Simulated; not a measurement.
## As (honeycomb bilayer): band gap by G0W0 on HSE06

Aim: the quasiparticle gap of As (honeycomb bilayer), starting from HSE06.

Calculated with the unnamed code; HSE06, then G0W0 on it, plane waves, PAW.

## (1) The structure

The cell holds 4 atoms: 4 As. Cell: a = 3.614 Å, b = 3.614 Å, c = 34.100 Å, α = 90.0°, β = 90.0°, γ = 120.0°. Regions: layer 1 (As-hc), 2 atoms (2 As); layer 2 (As-hc), 2 atoms (2 As). Vacuum lies along c.

The structure was relaxed with PBE-D3(BJ). The runs that relaxed it are not among those shown. The Coulomb interaction is cut off across the vacuum.

The logs state that the PAW files were generated under PBE.

## (2) The starting point: HSE06

HSE06 mixes in a quarter of exact exchange at short range.

This step: DFT, HSE06, plane waves, PAW; PAW set soft_1.

File input.yaml:

```yaml
crystal:
  lattice:
    - [3.6140216397, 0.0, 0.0]
    - [-1.8070108198, 3.1298345498, 0.0]
    - [0.0, 0.0, 34.1]
  atoms:
    - { symbol: As, position: [0.3333333333, 0.6666666667, 0.4605382357] }
    - { symbol: As, position: [0.6666666667, 0.3333333333, 0.4201710898] }
    - { symbol: As, position: [0.3333333333, 0.6666666667, 0.5798289102] }
    - { symbol: As, position: [0.0, 0.0, 0.5393127321] }
  periodic: [true, true, false]
kpoints:
  mp_grid: { grid: [6, 6, 1] }
  band_path:
    path:
      - [0.0, 0.0, 0.0]
      - [0.5, 0.0, 0.0]
      - [0.3333333333, 0.3333333333, 0.0]
      - [0.0666666667, 0.0666666667, 0.0]
      - [0.35, 0.0, 0.0]
    npoints: 1
hamiltonian:
  xc: hse06
  pseudopotentials: { kind: paw, paw: { folder: soft_1 } }
scf:
  occupations: { method: fixed }
  n_extra_bands: 5
output:
  eigenvalues: true
```

Run with:

```bash
$ dft run input.yaml --threads 4 --pin off --max-ram 17510MiB --backend cpu --events-out ev --progress --plain --runs-dir out
```

Numbers of over 12 decimals in the logs are rounded to 6 here.

The log of the run:

```text
scf.n_extra_bands = 5 over 30 filled bands (N_el = 60.0): the run solves 35 bands
Engine: dft, aarch64-unknown-linux-gnu
Pseudopotentials: kind: paw
Pseudopotential: As, paw, valence charge 15, recommended cutoff 420 eV (normal), soft_1/As.paw
Functional definition: HSE06
  parameter a = 0.25
  parameter omega = 0.11/bohr
  exchange = pbe_x - a*pbe_x_sr(omega) + a*exact_x_sr(omega)
  correlation = pbe_c
davidson cushion auto → on  (no smearing: the cushion is to keep the highest requested band from converging to the state above it; pin scf.eigensolver.cushion to override)
Crystal: 4 atoms, lattice volume = 385.715 Å³
Basis set: ecut = 420 eV, 7433 PW (Γ)
Bands: 35, of which v1, the nominal top of the filled ones, is band 30 counted from 1 (29 counted from 0)
Symmetry: 6 space group operations
Space group: P3m1 (ITA 156), of the structure as read, at distance tolerance 7.3e-5 Å
k-points: 7 of 36 (time reversal used)
Non-local potential: As, projectors of the file, l = 0: 2, l = 1: 2, l = 2: 3, l = 3: 1
PAW form: soft (Blöchl's): semilocal exchange-correlation on the pseudo side does not see the compensation charge
PAW frozen core: As, regenerated for the run's functional, and the local potential with it (the file was generated under x = pbe(κ = 0.804, μ = 0.219515), c = pbe(β = 0.066725))
PAW one-centre angular grid: As, 590 points (default); XC on 64 Gauss nodes
Initial density: superposition of atomic densities (neutral atoms: chi_scale 0, normalization atom)
Initial wavefunctions: pseudopotential atomic-orbital guess
Functional: x = pbe(κ = 0.804, μ = 0.219515), c = pbe(β = 0.066725), warm-up for x = pbe(κ = 0.804, μ = 0.219515) + 0.25 (exact − pbe) at short range (hse, ω = 0.207870 Å⁻¹), c = pbe(β = 0.066725); HSE06 as pw.x's `hse` composes it (authors' and Libxc's form: `xc: wpbeh`)
iter 1 solved again at ethr=7.09e-4 eV; its pass at ethr=1.00e-1 eV (dr2=4.26e-1 eV) is discarded
SCF iter   1: F=—  HF=-19424.535035 eV  |F-HF|=—  |Δ(HF+E_count)|=         —  Δρ=1.32e-2  dr2=5.40e-1  ethr=7.09e-4  ⟨swp⟩=6.4  Hψ=1502  notcnv=0
preconditioner: auto → none  [insulator: Δε(μ)=0.676 eV  Ē_g=8.659 eV  n_scr=20 (ndim 8)  ℏωp=8.5 eV  f_vac=0.726]
SCF iter   2: F=—  HF=-19424.510149 eV  |F-HF|=—  |Δ(HF+E_count)|=   2.49e-2  Δρ=6.71e-3  dr2=5.24e-1  ethr=7.09e-4  ⟨swp⟩=4.7  Hψ=596  notcnv=0
SCF iter   3: F=—  HF=-19425.488994 eV  |F-HF|=—  |Δ(HF+E_count)|=   9.79e-1  Δρ=1.24e-2  dr2=1.66e1  ethr=7.09e-4  ⟨swp⟩=5.4  Hψ=657  notcnv=0  defer=4  recentre
SCF iter   4: F=—  HF=-19424.508748 eV  |F-HF|=—  |Δ(HF+E_count)|=   9.80e-1  Δρ=3.03e-3  dr2=4.28e-1  ethr=7.09e-4  ⟨swp⟩=4.6  Hψ=652  notcnv=0
iter 5 solved again at ethr=3.19e-5 eV; its pass at ethr=7.09e-4 eV (dr2=1.91e-2 eV) is discarded
SCF iter   5: F=—  HF=-19424.471696 eV  |F-HF|=—  |Δ(HF+E_count)|=   3.71e-2  Δρ=1.42e-3  dr2=1.89e-2  ethr=3.19e-5  ⟨swp⟩=4.0  Hψ=1156  notcnv=0
SCF iter   6: F=—  HF=-19424.471485 eV  |F-HF|=—  |Δ(HF+E_count)|=   2.11e-4  Δρ=5.99e-4  dr2=7.73e-3  ethr=3.14e-5  ⟨swp⟩=3.6  Hψ=606  notcnv=0
SCF iter   7: F=—  HF=-19424.470466 eV  |F-HF|=—  |Δ(HF+E_count)|=   1.02e-3  Δρ=3.24e-4  dr2=4.59e-3  ethr=1.29e-5  ⟨swp⟩=3.0  Hψ=550  notcnv=0
SCF iter   8: F=—  HF=-19424.469992 eV  |F-HF|=—  |Δ(HF+E_count)|=   4.74e-4  Δρ=1.29e-4  dr2=4.99e-4  ethr=7.66e-6  ⟨swp⟩=2.7  Hψ=546  notcnv=0
[...]
SCF 1 stopped early in 9 iterations: F = -19424.469943 eV  dr2 = 5.06e-6
  greatest PAW one-centre occupation: 0.999 electrons in one spin orbital (limit 2), on the As atom at site 0 (counted from 0), in its partial waves of l = 2
Initial density: handed on by an earlier stage of this run
Initial wavefunctions: those handed on with the density
Functional: x = pbe(κ = 0.804, μ = 0.219515) + 0.25 (exact − pbe) at short range (hse, ω = 0.207870 Å⁻¹), c = pbe(β = 0.066725); HSE06 as pw.x's `hse` composes it (authors' and Libxc's form: `xc: wpbeh`)
Exchange kernel: α = 0.2500, screened, ω = 0.2079 Å⁻¹, Wigner–Seitz truncation, v(0) = 1046.3325 eV·Å³, q-mesh 6×6×1, nearest image of the exchange supercell L = 21.68 Å, pair-density grid 15×15×135, without the augmentation charges, whose exchange is taken in its separable form by FFT convolution over the k-point mesh (sized by the pseudopotential files, 24×24×240 at the most), smooth part of the exact exchange by density-matrix convolution
Frozen-core exchange: fock
[...]
preconditioner: auto → none  [insulator: Δε(μ)=1.053 eV  Ē_g=9.833 eV  n_scr=20 (ndim 8)  ℏωp=8.5 eV  f_vac=0.731]
[...]
SCF iter   5: F=—  HF=-19428.917545 eV  |F-HF|=—  |Δ(HF+E_count)|=   2.38e-4  Δρ=8.12e-5  dr2=1.21e-4  ethr=8.44e-8  ⟨swp⟩=4.4  Hψ=988  notcnv=0
SCF iter   6: F=—  HF=-19428.917514 eV  |F-HF|=—  |Δ(HF+E_count)|=   3.04e-5  Δρ=2.29e-5  dr2=5.46e-5  ethr=8.44e-8  ⟨swp⟩=3.9  Hψ=645  notcnv=0
SCF iter   7: F=—  HF=-19428.917842 eV  |F-HF|=—  |Δ(HF+E_count)|=   3.28e-4  Δρ=6.04e-5  dr2=2.42e-5  ethr=1.13e-8  ⟨swp⟩=5.3  Hψ=1035  notcnv=0
SCF iter   8: F=-19428.917831 eV  HF=-19428.917837 eV  |F-HF|=5.49e-6  |Δ(HF+E_count)|=   5.13e-6  Δρ=9.77e-6  dr2=7.30e-6  ethr=1.13e-8  ⟨swp⟩=3.3  Hψ=632  notcnv=0
SCF 2 stopped early in 8 iterations: F = -19428.917831 eV  dr2 = 7.30e-6
hybrid outer 1: dexx = +1.914e-2 eV, tail = 1.95e-4 eV
Exchange kernel: α = 0.2500, screened, ω = 0.2079 Å⁻¹, Wigner–Seitz truncation, v(0) = 1046.3325 eV·Å³, q-mesh 6×6×1, nearest image of the exchange supercell L = 21.68 Å, pair-density grid 15×15×135, without the augmentation charges, whose exchange is taken in its separable form by FFT convolution over the k-point mesh (sized by the pseudopotential files, 24×24×240 at the most), smooth part of the exact exchange by density-matrix convolution
Frozen-core exchange: fock
SCF iter   1: F=—  HF=-19428.918857 eV  |F-HF|=—  |Δ(HF+E_count)|=         —  Δρ=3.47e-5  dr2=3.26e-6  ethr=1.62e-6  ⟨swp⟩=2.6  Hψ=545  notcnv=0
preconditioner: auto → none  [insulator: Δε(μ)=1.063 eV  Ē_g=9.853 eV  n_scr=20 (ndim 8)  ℏωp=8.5 eV  f_vac=0.731]
SCF iter   2: F=—  HF=-19428.918864 eV  |F-HF|=—  |Δ(HF+E_count)|=   6.92e-6  Δρ=1.44e-5  dr2=7.82e-7  ethr=4.85e-9  ⟨swp⟩=4.3  Hψ=1030  notcnv=0
SCF iter   3: F=—  HF=-19428.918864 eV  |F-HF|=—  |Δ(HF+E_count)|=   2.76e-7  Δρ=4.22e-6  dr2=1.17e-6  ethr=7.12e-10  ⟨swp⟩=4.0  Hψ=791  notcnv=0
SCF iter   4: F=—  HF=-19428.918864 eV  |F-HF|=—  |Δ(HF+E_count)|=   3.03e-8  Δρ=3.65e-6  dr2=8.33e-7  ethr=7.12e-10  ⟨swp⟩=3.9  Hψ=610  notcnv=0
SCF iter   5: F=—  HF=-19428.918866 eV  |F-HF|=—  |Δ(HF+E_count)|=   1.90e-6  Δρ=4.15e-6  dr2=1.97e-7  ethr=7.12e-10  ⟨swp⟩=4.9  Hψ=736  notcnv=0
SCF iter   6: F=-19428.918866 eV  HF=-19428.918866 eV  |F-HF|=2.65e-8  |Δ(HF+E_count)|=   3.12e-8  Δρ=1.96e-6  dr2=4.19e-8  ethr=2.62e-10  ⟨swp⟩=3.0  Hψ=568  notcnv=0
SCF 3 converged in 6 iterations: F = -19428.918866 eV  dr2 = 4.19e-8
hybrid outer 2: dexx = +2.705e-6 eV, tail = 1.74e-7 eV, Δε = 4.56e-3 eV (about 2.31e-4 eV left of the loop's levels)
NSCF: frozen V_eff on 5 k-points
hybrid SCF converged: 2 outer / 14 inner (+9 warm-up), last move |dexx| = 2.70e-6 eV, tail = 1.74e-7 eV
Stability not checked: this state was not tested for a lower state beside it, because the functional holds exact exchange (a hybrid, or Hartree-Fock), whose exchange loop this test does not read (fock_operator; see scf.lower_state_search)
Free energy (F): -19428.918866 eV
Frozen-core exchange: fock
Harris-Foulkes:  -19428.918866 eV  (|F-HF|=2.65e-8)
Internal energy: -19428.918866 eV  (E = F + TS)
E sigma→0 (E₀):  -19428.918866 eV
Fermi energy:    -5.040715 eV
--- Per-component energies (eV) ---
  E_band       = -2010.103182
  E_kinetic    = 382.387848
  E_local      = -181189.506244  (includes V_loc(G=0)·N_el)
  E_nonlocal   = -1578.401383
  E_hartree    = 90643.480877
  E_xc         = -226.944012
  E_vxc        = -235.383373  (∫ρ·V_xc dr)
  E_exx        = -243.991181  (= α·E_x^exact, valence–valence)
  E_paw        = -7859.607024  (= ΣΔE_a)
  E_vpaw       = -188.207880  (= ΣTr[D̂ρ^β])
  E_aug_tail   = -0.000028  (compensation charges beyond the density's cutoff)
  E_ewald      = 80646.703226
  E_core_change = -3.040946  (= ΣΔE_core)
  E_smearing   = -0.000000  (= −TS)
  E_closure    = 0.000000  (closes the sum)
  Σ components = -19428.918866   (vs F -19428.918866, Δ=7.28e-12)
--- Band table (eV; the first three rows and the last of 7) ---
  k-point 0: bands = [... 26 lower, -6.0412, -5.8116, -5.8116, -5.0407, -3.2924, -2.2145, -1.8239, -1.8239, ... 1 higher]
  k-point 1: bands = [... 26 lower, -6.8501, -6.7920, -6.4875, -5.0678, -2.9580, -2.6186, -1.2394, -0.8526, ... 1 higher]
  k-point 2: bands = [... 26 lower, -7.7780, -7.4324, -7.0072, -6.4210, -3.9780, -2.8284, -1.3418, -1.0452, ... 1 higher]
  k-point 6: bands = [... 26 lower, -8.8706, -8.2373, -8.0029, -7.3563, -3.4698, -3.0351, -1.0677, -0.1026, ... 1 higher]
  the weakly bound empty levels are not read free of the cell's end (exact_exchange)
```

It took 2.2 min on 4 threads of Arm Neoverse V1, shared host; peak memory 5 GiB; 8.4 min of CPU time.

In the SCF lines HF is the Harris–Foulkes energy and dr2 the Hartree energy of the density residual, in eV; the loop may stop once dr2 is under the threshold and the program's other checks hold. Hψ counts applications of the Hamiltonian.

Numbers from this step:

```
gap                             : 0.8375 eV
valence top at                  : k = (0.067, 0.067, 0.000)
conduction bottom at            : k = (0.350, 0.000, 0.000)
least direct gap                : 1.748 eV
cell height                     : 34.10 Å
thickness between outer atoms   : 5.444 Å
ionisation potential (top face) : 4.740 eV
electron affinity (top face)    : 3.902 eV
exact-exchange fraction         : 0.25
```

Over mesh and listed points the gap is 0.838 eV, from k = (0.067, 0.067, 0.000) to k = (0.350, 0.000, 0.000). The least direct gap found is 1.748 eV, at k = Γ. On the 6×6×1 mesh alone the same run gives 1.063 eV, so that mesh misses an edge of HSE06: 1.063 − 0.838 = +0.225 eV.

(Continued in part 2 of 2.)

[Paths, hosts, dates, memory and timing lines, banners, echoed tables and standing remarks are left out of the program output.]

[Logs are printed without paths, hosts, clocks, repeated set-up lines and the standing remarks that a program may print on its own settings, such as how far it seeks lower states.]

[Runs of the session that timed out or met a known fault of the program may be left out.]

[Cells called generated may have been cut or substituted from an entry of the Crystallography Open Database or the Materials Project.]

[Hosts, paths, dates, database ids (printed as entryN), source tags and the programs' standing remarks are cut or masked in the printed files.]
